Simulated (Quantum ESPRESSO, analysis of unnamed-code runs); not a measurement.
# KBr (Fm-3m):P_Br (−2), modes by finite differences (Quantum ESPRESSO)

Aim: the highest vibrational modes at P_Br in KBr (Fm-3m), charge −2, from forces under small displacements. Model: a cell of 64 host atoms with 1 Br taken out and 1 P put in.

Calculated with Quantum ESPRESSO 7.5; Quantum ESPRESSO plane-wave DFT, PBE, GBRV 1.5 PBE potentials; relaxation and finite-displacement force constants of a defect supercell.

## Step 1: Starting point

The cell holds 64 atoms: 32 K, 31 Br and 1 P. Its edges and angles: a = 13.343 Å, b = 13.343 Å, c = 13.343 Å, α = 90.0°, β = 90.0°, γ = 90.0°. It derives from KBr. Nearest the centre at fractional (0.250, 0.500, 0.500): P31 at 0.02 Å, K57 at 3.31 Å, K19 at 3.31 Å, K27 at 3.32 Å, K25 at 3.33 Å, K28 at 3.34 Å, K12 at 3.35 Å, Br32 at 4.70 Å. The cell carries charge −2.

The host's cell was relaxed beforehand at this level; the supercell's shortest repeat is 13.3 Å, and it is sampled at the zone centre.

## Step 2: Relaxation

Harmonic modes want a structure without forces; the start is slightly displaced and has no symmetry.

Contents of pw.in:

```
&CONTROL
  calculation = 'relax'
  prefix = 'pwscf'
  outdir = './tmp'
  pseudo_dir = './pseudo'
  tprnfor = .true.
  disk_io = 'low'
  nstep = 90
  forc_conv_thr = 0.00047
  etot_conv_thr = 0.0001
/
&SYSTEM
  ibrav = 0
  nat = 64
  ntyp = 3
  ecutwfc = 45
  ecutrho = 360
  nbnd = 264
  occupations = 'smearing'
  smearing = 'fd'
  degauss = 0.00073499
  tot_charge = -2
  nosym = .true.
/
&ELECTRONS
  conv_thr = 6d-08
  electron_maxstep = 100
  mixing_beta = 0.5
/
&IONS
  ion_dynamics = 'bfgs'
/
ATOMIC_SPECIES
K     39.0983 k_pbe_v1.4.uspp.F.UPF
Br    79.9040 br_pbe_v1.4.uspp.F.UPF
P     30.9738 p_pbe_v1.5.uspp.F.UPF
CELL_PARAMETERS angstrom
  13.3431737519    0.0000000000    0.0000000000
   0.0000000000   13.3431737519    0.0000000000
   0.0000000000    0.0000000000   13.3431737519
ATOMIC_POSITIONS crystal
K     -0.0009015075   -0.0014888051   -0.0002792008
K      0.0004726521    0.2512771098    0.2501233287
K      0.2493787303   -0.0008822268    0.2508417178
K      0.2518377746    0.2503066386   -0.0013864715
Br    -0.0010772533    0.0017986940    0.2502280744
Br    -0.0019472146    0.2499059112   -0.0013076641
Br     0.2492925730   -0.0005486017   -0.0008018857
Br     0.2506220917    0.2499290806    0.2493373789
K      0.0004605027    0.0009328987    0.4981529619
K     -0.0002886084    0.2488974729    0.7498053440
K      0.2485504737    0.0000232595    0.7499574100
K      0.2496578725    0.2488219521    0.4995546146
Br    -0.0012268396   -0.0015234855    0.7502526975
Br    -0.0012470983    0.2513156122    0.5008055666
Br     0.2477541138    0.0003059192    0.4987614829
Br     0.2500371619    0.2500490498    0.7477646662
K     -0.0002624067    0.4997124484    0.0010814525
K     -0.0013281474    0.7508296848    0.2487645674
K      0.2496275726    0.4990551650    0.2516286207
K      0.2506387683    0.7527336815    0.0007216233
Br     0.0009499158    0.5009450707    0.2493180653
Br    -0.0000787239    0.7515180671   -0.0004457906
Br     0.2502122428    0.4999761412    0.0006848631
Br     0.2495897804    0.7498287193    0.2502724780
K      0.0001158156    0.4990276233    0.5010070127
K     -0.0014597140    0.7486497415    0.7485582608
K      0.2510870415    0.4995946148    0.7489083897
K      0.2487229185    0.7504734231    0.4988141794
Br    -0.0014300326    0.5006902328    0.7486546967
Br    -0.0003624754    0.7499923989    0.4994993672
P      0.2499391892    0.5015050094    0.4994189229
Br     0.2485843243    0.7479351850    0.7497698080
K      0.4996040031    0.0002980073   -0.0005218900
K      0.4994619288    0.2491891182    0.2494157015
K      0.7501801221   -0.0004275812    0.2501129138
K      0.7521372582    0.2505386104   -0.0017717934
Br     0.5019487825    0.0003909981    0.2489416911
Br     0.5010196775    0.2500198479   -0.0006916104
Br     0.7492878281   -0.0011167865    0.0000540939
Br     0.7512015320    0.2496345861    0.2504730780
K      0.5021085456   -0.0013654067    0.5002894990
K      0.4996555127    0.2488092157    0.7488467730
K      0.7499828169    0.0004877364    0.7494024025
K      0.7500611442    0.2508118855    0.5003333854
Br     0.5009765333    0.0005186873    0.7505486015
Br     0.5020534478    0.2507005513    0.5001455476
Br     0.7507980978   -0.0010332516    0.4996203623
Br     0.7508917153    0.2507091117    0.7517406223
K      0.5000117735    0.4983560945    0.0021890372
K      0.5012285977    0.7488097988    0.2515466601
K      0.7500364263    0.4979608351    0.2495274506
K      0.7494279054    0.7517883843   -0.0008904201
Br     0.4997148909    0.4996888737    0.2495739701
Br     0.4989724251    0.7502462910    0.0012105118
Br     0.7507014572    0.4989573330   -0.0012925888
Br     0.7501337465    0.7492056835    0.2492915865
K      0.4981117372    0.5021926848    0.5010304361
K      0.4989051623    0.7510209830    0.7515091842
K      0.7473137350    0.4993828926    0.7495638520
K      0.7507287484    0.7498634522    0.4997409559
Br     0.4999343806    0.5020834538    0.7524281860
Br     0.4994100057    0.7489587440    0.5030268884
Br     0.7488986002    0.4993553985    0.5000411238
Br     0.7505432511    0.7511568112    0.7504395250
K_POINTS gamma
```

Launch:

```bash
$ OMP_NUM_THREADS=1 mpirun -n 4 pw.x -in pw.in > pw.out
```

Output:

```text
[shortened: banners, details of potentials and solvers, and blank lines are left out]
     gamma-point specific algorithms are used
     one sub-group per band group will be used
     scalapack distributed-memory algorithm (size of sub-group:  2*  2 procs)
     bravais-lattice index     =            0
     lattice parameter (alat)  =      25.2149  a.u.
     unit-cell volume          =   16031.4950 (a.u.)^3
     number of atoms/cell      =           64
     number of atomic types    =            3
     number of electrons       =       512.00
     number of Kohn-Sham states=          264
     kinetic-energy cutoff     =      45.0000  Ry
     charge density cutoff     =     360.0000  Ry
     scf convergence threshold =      6.0E-08
     mixing beta               =       0.5000
     number of iterations used =            8  plain     mixing
     energy convergence thresh.=      1.0E-04
     force convergence thresh. =      4.7E-04
     Exchange-correlation=  SLA  PW   PBX  PBC
                           (   1   4   3   4   0   0   0)
     nstep                     =           90
     crystal axes: (cart. coord. in units of alat)
               a(1) = (   1.000000   0.000000   0.000000 )
               a(2) = (   0.000000   1.000000   0.000000 )
               a(3) = (   0.000000   0.000000   1.000000 )
     PseudoPot. # 1 for K  read from file:
     k_pbe_v1.4.uspp.F.UPF
     Pseudo is Ultrasoft + core correction, Zval =  9.0
[...]
PseudoPot. # 2 for Br read from file:
     br_pbe_v1.4.uspp.F.UPF
     Pseudo is Ultrasoft + core correction, Zval =  7.0
[...]
PseudoPot. # 3 for P  read from file:
     p_pbe_v1.5.uspp.F.UPF
     Pseudo is Ultrasoft + core correction, Zval =  5.0
[...]
atomic species   valence    mass     pseudopotential
     K                 9.00    39.09830     K ( 1.00)
     Br                7.00    79.90400     Br( 1.00)
     P                 5.00    30.97380     P ( 1.00)
     No symmetry found
     site n.     atom                  positions (alat units)
         1        K      tau(   1) = (  -0.0009015  -0.0014888  -0.0002792  )
         2        K      tau(   2) = (   0.0004727   0.2512771   0.2501233  )
         3        K      tau(   3) = (   0.2493787  -0.0008822   0.2508417  )
         4        K      tau(   4) = (   0.2518378   0.2503066  -0.0013865  )
[...]
number of k points=     1  Fermi-Dirac smearing, width (Ry)=  0.0007
                       cart. coord. in units 2pi/alat
        k(    1) = (   0.0000000   0.0000000   0.0000000), wk =   2.0000000
     Dense  grid:   924623 G-vectors     FFT dimensions: ( 160, 160, 160)
     Smooth grid:   326852 G-vectors     FFT dimensions: ( 108, 108, 108)
     starting charge     493.8898, renormalised to     512.0000
     Self-consistent Calculation
     iteration #  1     ecut=    45.00 Ry     beta= 0.50
     total energy              =   -3297.25326787 Ry
     estimated scf accuracy    <       4.70594472 Ry
     iteration #  2     ecut=    45.00 Ry     beta= 0.50
     total energy              =   -3296.66205503 Ry
     estimated scf accuracy    <       8.67743884 Ry
     iteration #  3     ecut=    45.00 Ry     beta= 0.50
     total energy              =   -3298.74832234 Ry
     estimated scf accuracy    <       1.16992411 Ry
[...]
c_bands:  1 eigenvalues not converged
[...]
[... 226 further cycles ...]
[...]
estimated scf accuracy    <       0.00000003 Ry
     iteration #  4     ecut=    45.00 Ry     beta= 0.50
     total energy              =   -3298.78443000 Ry
     estimated scf accuracy    <          6.3E-09 Ry
     iteration #  5     ecut=    45.00 Ry     beta= 0.50
     total energy              =   -3298.78443001 Ry
     estimated scf accuracy    <          1.4E-09 Ry
     iteration #  6     ecut=    45.00 Ry     beta= 0.50
     End of self-consistent calculation
          k = 0.0000 0.0000 0.0000 ( 40717 PWs)   bands (ev):
   -27.2542 -27.2530 -27.2525 -27.2521 -27.2520 -27.2514 -27.1904 -27.1903
   -27.1901 -27.1888 -27.1882 -27.1879 -27.1875 -27.1871 -27.0786 -27.0780
   -27.0772 -27.0769 -27.0766 -27.0760 -27.0756 -27.0753 -27.0750 -27.0746
   -27.0743 -27.0735 -26.1521 -26.1470 -26.1452 -26.1449 -26.1430 -26.1414
[...]
the Fermi energy is     5.0159 ev
!    total energy              =   -3298.78443001 Ry
     estimated scf accuracy    <          1.9E-10 Ry
     smearing contrib. (-TS)   =      -0.00000008 Ry
     internal energy E=F+TS    =   -3298.78442993 Ry
     The total energy is F=E-TS. E is the sum of the following terms:
     one-electron contribution =    -974.69330792 Ry
     hartree contribution      =     633.38489878 Ry
     xc contribution           =   -1109.61308341 Ry
     ewald contribution        =   -1847.86293738 Ry
     convergence has been achieved in   6 iterations
     Forces acting on atoms (cartesian axes, Ry/au):
     atom    1 type  1   force =     0.00017733    0.00006425   -0.00003648
     atom    2 type  1   force =    -0.00013840   -0.00025949   -0.00012343
     atom    3 type  1   force =     0.00000915    0.00002659   -0.00011241
     atom    4 type  1   force =    -0.00007476   -0.00009361    0.00015541
[...]
Total force =     0.001673     Total SCF correction =     0.000025
     Energy error            =      5.6E-06 Ry
     Gradient error          =      5.7E-04 Ry/Bohr
     number of scf cycles    =  16
     number of bfgs steps    =  15
     energy             old  =   -3298.7844243841 Ry
     energy             new  =   -3298.7844300103 Ry
     CASE: energy            _new < energy            _old
     new trust radius        =       0.0023004552 bohr
     new conv_thr            =       0.0000000006 Ry
ATOMIC_POSITIONS (crystal)
K                0.0010204599       -0.0000000343       -0.0003529390
K                0.0041004860        0.2542334644        0.2534561335
K                0.2500009063       -0.0001131911        0.2521297221
K                0.2503939080        0.2525356551       -0.0007851185
[...]
Self-consistent Calculation
     iteration #  1     ecut=    45.00 Ry     beta= 0.50
     total energy              =   -3298.78443685 Ry
     estimated scf accuracy    <       0.00000085 Ry
     iteration #  2     ecut=    45.00 Ry     beta= 0.50
     total energy              =   -3298.78443772 Ry
     estimated scf accuracy    <       0.00000025 Ry
     iteration #  3     ecut=    45.00 Ry     beta= 0.50
     total energy              =   -3298.78443784 Ry
     estimated scf accuracy    <       0.00000006 Ry
     iteration #  4     ecut=    45.00 Ry     beta= 0.50
     total energy              =   -3298.78443788 Ry
     estimated scf accuracy    <          7.6E-09 Ry
     iteration #  5     ecut=    45.00 Ry     beta= 0.50
     total energy              =   -3298.78443789 Ry
     estimated scf accuracy    <          1.5E-09 Ry
     iteration #  6     ecut=    45.00 Ry     beta= 0.50
     End of self-consistent calculation
          k = 0.0000 0.0000 0.0000 ( 40717 PWs)   bands (ev):
   -27.2538 -27.2527 -27.2522 -27.2517 -27.2516 -27.2511 -27.1904 -27.1902
   -27.1899 -27.1885 -27.1883 -27.1882 -27.1879 -27.1875 -27.0780 -27.0773
   -27.0766 -27.0764 -27.0763 -27.0756 -27.0753 -27.0749 -27.0745 -27.0743
   -27.0739 -27.0732 -26.1516 -26.1477 -26.1461 -26.1459 -26.1440 -26.1434
[...]
the Fermi energy is     5.0149 ev
!    total energy              =   -3298.78443789 Ry
     estimated scf accuracy    <          2.9E-10 Ry
     smearing contrib. (-TS)   =      -0.00000007 Ry
     internal energy E=F+TS    =   -3298.78443782 Ry
     The total energy is F=E-TS. E is the sum of the following terms:
     one-electron contribution =    -974.70688884 Ry
     hartree contribution      =     633.39306255 Ry
     xc contribution           =   -1109.61359668 Ry
     ewald contribution        =   -1847.85701485 Ry
     convergence has been achieved in   6 iterations
     Forces acting on atoms (cartesian axes, Ry/au):
     atom    1 type  1   force =     0.00013921    0.00004949   -0.00002667
     atom    2 type  1   force =    -0.00013561   -0.00023788   -0.00012900
     atom    3 type  1   force =     0.00000795    0.00002879   -0.00012661
     atom    4 type  1   force =    -0.00006942   -0.00011198    0.00013706
[...]
Total force =     0.001519     Total SCF correction =     0.000028
     Energy error            =      7.9E-06 Ry
     Gradient error          =      3.8E-04 Ry/Bohr
     bfgs converged in  17 scf cycles and  16 bfgs steps
     (criteria: energy <  1.0E-04 Ry, force <  4.7E-04 Ry/Bohr)
     End of BFGS Geometry Optimization
     Final energy             =   -3298.7844378887 Ry
Begin final coordinates
ATOMIC_POSITIONS (crystal)
K                0.0010204599       -0.0000000343       -0.0003529390
K                0.0041004860        0.2542334644        0.2534561335
K                0.2500009063       -0.0001131911        0.2521297221
K                0.2503939080        0.2525356551       -0.0007851185
[...]
End final coordinates
   JOB DONE.
```

The job ended after 76 min (4 MPI ranks of Arm Neoverse V1, shared host; peak memory 5.5 GiB).

Relaxation path:

```csv
step,energy less that of the first step (eV)
0,0.0000
1,-0.0640
2,-0.1320
3,-0.2288
4,-0.3633
5,-0.5400
6,-0.7456
7,-0.8962
8,-0.8977
9,-0.8981
10,-0.8988
11,-0.8997
12,-0.9007
13,-0.9012
14,-0.9013
15,-0.9014
16,-0.9015
```

The atoms that moved most (Å):

```csv
atom,dx,dy,dz,length
K12,0.006,0.282,-0.002,0.282
K28,0.009,-0.273,0.014,0.273
K25,0.261,0.014,-0.014,0.261
K27,-0.019,0.003,-0.252,0.253
K57,-0.247,-0.024,-0.005,0.248
K19,0.004,0.012,0.245,0.245
Br32,0.009,0.135,0.116,0.178
Br16,-0.001,-0.116,0.131,0.175
```

First to last step the energy falls by 0.901 eV; the largest move, 0.28 Å, is that of K12.

## Step 3: Displaced atoms

Forces at +u and −u give one row of force constants by a central difference; the threshold is tighter, since small differences of forces are read.

7 atoms, those nearest to the centre (K12, K19, K25, K27, K28, P31 and K57) are moved by ±0.015 Å along x, y and z, one at a time: 42 runs. The first:

Contents of pw.in:

```
&CONTROL
  calculation = 'scf'
  prefix = 'pwscf'
  outdir = './tmp'
  pseudo_dir = './pseudo'
  tprnfor = .true.
  disk_io = 'low'
/
&SYSTEM
  ibrav = 0
  nat = 64
  ntyp = 3
  ecutwfc = 45
  ecutrho = 360
  nbnd = 264
  occupations = 'smearing'
  smearing = 'fd'
  degauss = 0.00073499
  tot_charge = -2
  nosym = .true.
/
&ELECTRONS
  conv_thr = 1d-09
  electron_maxstep = 100
  mixing_beta = 0.5
  startingpot = 'file'
  startingwfc = 'file'
/
ATOMIC_SPECIES
K     39.0983 k_pbe_v1.4.uspp.F.UPF
Br    79.9040 br_pbe_v1.4.uspp.F.UPF
P     30.9738 p_pbe_v1.5.uspp.F.UPF
CELL_PARAMETERS angstrom
  13.3431737519    0.0000000000    0.0000000000
   0.0000000000   13.3431737519    0.0000000000
   0.0000000000    0.0000000000   13.3431737519
ATOMIC_POSITIONS crystal
K      0.0010204599   -0.0000000343   -0.0003529390
K      0.0041004860    0.2542334644    0.2534561335
[... 9 atom lines left out ...]
K      0.2512316486    0.2699364176    0.4994070993
[... 6 atom lines left out ...]
K      0.2499399866    0.4999318692    0.2699986004
[... 7 atom lines left out ...]
K      0.2496512407    0.4998373260    0.7299871164
K      0.2494199431    0.7300197650    0.4998756173
[... 2 atom lines left out ...]
P      0.2495799701    0.5001606912    0.5000421262
[... 25 atom lines left out ...]
K      0.4796335789    0.5003580328    0.5006855093
[... 6 atom lines left out ...]
Br     0.7494747023    0.7519479633    0.7516888256
K_POINTS gamma
```

Output:

```text
[shortened: banners, details of potentials and solvers, and blank lines are left out]
[banner, memory and clock lines left out]
     gamma-point specific algorithms are used
     one sub-group per band group will be used
     bravais-lattice index     =            0
     lattice parameter (alat)  =      25.2149  a.u.
     unit-cell volume          =   16031.4950 (a.u.)^3
     number of atoms/cell      =           64
     number of atomic types    =            3
     number of electrons       =       512.00
     number of Kohn-Sham states=          264
     kinetic-energy cutoff     =      45.0000  Ry
     charge density cutoff     =     360.0000  Ry
     scf convergence threshold =      1.0E-09
     mixing beta               =       0.5000
     number of iterations used =            8  plain     mixing
     Exchange-correlation=  SLA  PW   PBX  PBC
                           (   1   4   3   4   0   0   0)
     crystal axes: (cart. coord. in units of alat)
[...]
The initial density is read from file :
     ./tmp/pwscf.save/charge-density
     Self-consistent Calculation
     iteration #  1     ecut=    45.00 Ry     beta= 0.50
     total energy              =   -3298.77714140 Ry
     estimated scf accuracy    <       0.03170144 Ry
     iteration #  2     ecut=    45.00 Ry     beta= 0.50
[...]
total energy              =   -3298.78442796 Ry
     estimated scf accuracy    <          2.7E-09 Ry
     iteration # 10     ecut=    45.00 Ry     beta= 0.50
[...]
k = 0.0000 0.0000 0.0000 ( 40717 PWs)   bands (ev):
   -27.2539 -27.2527 -27.2522 -27.2517 -27.2515 -27.2511 -27.1918 -27.1906
[...]
the Fermi energy is     5.0149 ev
!    total energy              =   -3298.78442796 Ry
     estimated scf accuracy    <          4.3E-10 Ry
[...]
convergence has been achieved in  10 iterations
     Forces acting on atoms (cartesian axes, Ry/au):
     atom    1 type  1   force =     0.00014700    0.00004804   -0.00002813
[...]
Total force =     0.001708     Total SCF correction =     0.000072
```

Run time: 3.2 min. Hardware: 4 MPI ranks; peak memory 4.9 GiB.

Force on P31 when it is itself moved (eV/Å):

```csv
move,Fx,Fy,Fz
−x,0.0594,-0.0097,-0.0025
+x,-0.0530,-0.0096,-0.0026
−y,0.0031,0.0464,-0.0026
+y,0.0032,-0.0658,-0.0026
−z,0.0032,-0.0096,0.0536
+z,0.0031,-0.0097,-0.0588
```

The 42 runs took 2.4 h together.

## Step 4: The modes

The force constants among the moved atoms are symmetrised, corrected on the diagonal by the sum over all atoms, weighted by the masses and diagonalised.

Frequencies (cm⁻¹): 62, 64, 66, 71, 71, 71, 83, 83, 83, 97, 97, 98, 99, 100, 100, 127, 128, 147, 207, 207, 208.

The highest, neighbours within 1.3 cm⁻¹ together:

```csv
mode (cm⁻¹),modes,mostly on,share
207,3,P31,0.73
147,1,6 K atoms,1.00
127,2,6 K atoms,1.00
99,6,6 K atoms,0.97
```

## Step 5: What came out

| Item | Value |
| --- | --- |
| atoms displaced | 7 |
| highest modes | 207 (3 modes), 147, 127 (2 modes), 99 (6 modes) cm⁻¹ |
| highest mode lies on | P31, share 0.73 |

In words: The highest mode lies at 207 cm⁻¹, with a share of 0.73 on P31. In the relaxed cell the nearest neighbours of P31 are K28 at 3.07 Å, K25 at 3.07 Å and K27 at 3.07 Å. The host's spectrum isn't part of this session; modes inside it are discrete here only because the other atoms are held. The runs told in this session's steps took 3.7 h of wall time together, on 4 MPI ranks. Limits: harmonic modes at zero temperature, one cell at the zone centre, and PBE's own bond lengths, which move frequencies by a few per cent; hydrogen in a bridge or a short hydrogen bond is strongly anharmonic, and modes on the outer displaced atoms depend on the cut.

[Logs are printed without paths, hosts, clocks, repeated set-up lines and the standing remarks that a program may print on its own settings, such as how far it seeks lower states.]

[Hosts, paths, dates, database ids (printed as entryN), source tags and the programs' standing remarks are cut or masked in the printed files.]
